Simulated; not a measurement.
Records of electronic-structure calculations.

**Rh(111) / 6.0 Å vacuum / Pt(111): current against voltage**

The cell holds 23 atoms: 12 Rh and 11 Pt. Its edges and angles: a = 2.689 Å, b = 2.689 Å, c = 68.231 Å, α = 90.0°, β = 90.0°, γ = 120.0°. It derives from Rh and Pt. Regions: left lead, 12 atoms (12 Rh); right lead, 11 atoms (11 Pt). Vacuum lies along c.

| Item | Value |
| --- | --- |
| method | plane-wave DFT, PBEsol, PAW files; density and current solved under bias between two reservoirs (Landauer), atoms on ideal sites; PAW set soft_1 (and 1 further level or step) |
| program | unnamed code |
| settings of one run | cutoff 420 eV, 8×8×1 k-mesh, Fermi-Dirac occupations, smearing width 0.1 eV, left face Rh(111), right face Pt(111), gap 6 A, plane to plane, PAW set soft 1 |
| cost | 1 run, 12 min in all on 4 threads of Arm Neoverse V2, shared host (the runs of this entry) |
| notes | The program’s warnings: xc potential rough in thin density. Spin-orbit coupling is left out, which matters for Pt. |
| conductance at 0 V | 5.1e12 S/m² |
| current density at -1.6 V | -1.19e13 A/m² |
| current density at -0.8 V | -4.41e12 A/m² |
| current density at 0.8 V | 4.93e12 A/m² |
| current density at 1.6 V | 1.00e13 A/m² |
| voltage drop at 1.6 V | 1.60 V |

The junction passes 1.0e13 A/m² at 1.6 V and has a conductance of 5.1e12 S/m² at 0 V. With 0.0041 G0 per surface cell the junction is in the tunnelling regime.

[Hosts, paths, dates, database ids (printed as entryN), source tags and the programs' standing remarks are cut or masked in the printed files.]
